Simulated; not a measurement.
Computed results, one entry a study.

**The honeycomb BP bilayer (AB) between two gates**

The cell holds 4 atoms: 2 P and 2 B. Cell: a = 3.202 Å, b = 3.202 Å, c = 36.761 Å, α = 90.0°, β = 90.0°, γ = 120.0°. Regions: layer 1: honeycomb BP, 2 atoms (1 P and 1 B); layer 2: honeycomb BP, 2 atoms (1 P and 1 B). Vacuum lies along c.

```xyz
4
Lattice="3.2024 0.0000 0.0000 -1.6012 2.7734 0.0000 0.0000 0.0000 36.7614" Properties=species:S:1:pos:R:3
P     1.6012    0.9245   16.6205
B     0.0000    1.8489   16.6000
P     0.0000    0.0000   20.1614
B     1.6012    0.9245   20.1472
```

- method: plane-wave DFT, PBE-D3(BJ), built-in PAW (and 1 further level or step)
- program: unnamed code
- settings of one run: cutoff 420 eV, 54×54×1 k-mesh, Fermi-Dirac occupations, smearing width 0.02585 eV, 2 layers, stack honeycomb BP bilayer (AB), gates two, opposite, displacement field 0, PAW set soft 2, distance from the layer to a gate 5 Å
- cost: 9 runs, 7.4 min in all on 4 threads of Arm Neoverse V2, shared host (the runs of this entry)
- notes: The program’s warnings: xc potential rough in thin density.
- gap with uncharged gates: 0.737 eV
- electrostatic distance between the gates: 7.94 Å
- geometric distance between the gates: 13.6 Å
- gap at 3.62 V/nm: 0.524 eV

The gap goes from 0.74 to 0.52 eV at 3.6 V/nm. The layers screen the field: the voltage is that of a vacuum gap 5.6 Å narrower than the real distance.

[Logs are printed without paths, hosts, clocks, repeated set-up lines and the standing remarks that a program may print on its own settings, such as how far it seeks lower states.]

[Hosts, paths, dates, database ids (printed as entryN), source tags and the programs' standing remarks are cut or masked in the printed files.]

[Maps of the electrostatic potential energy from the program leave out the sawtooth potential of an applied field or a dipole correction, so their vacuum need not be flat; planar profiles and work functions include it.]
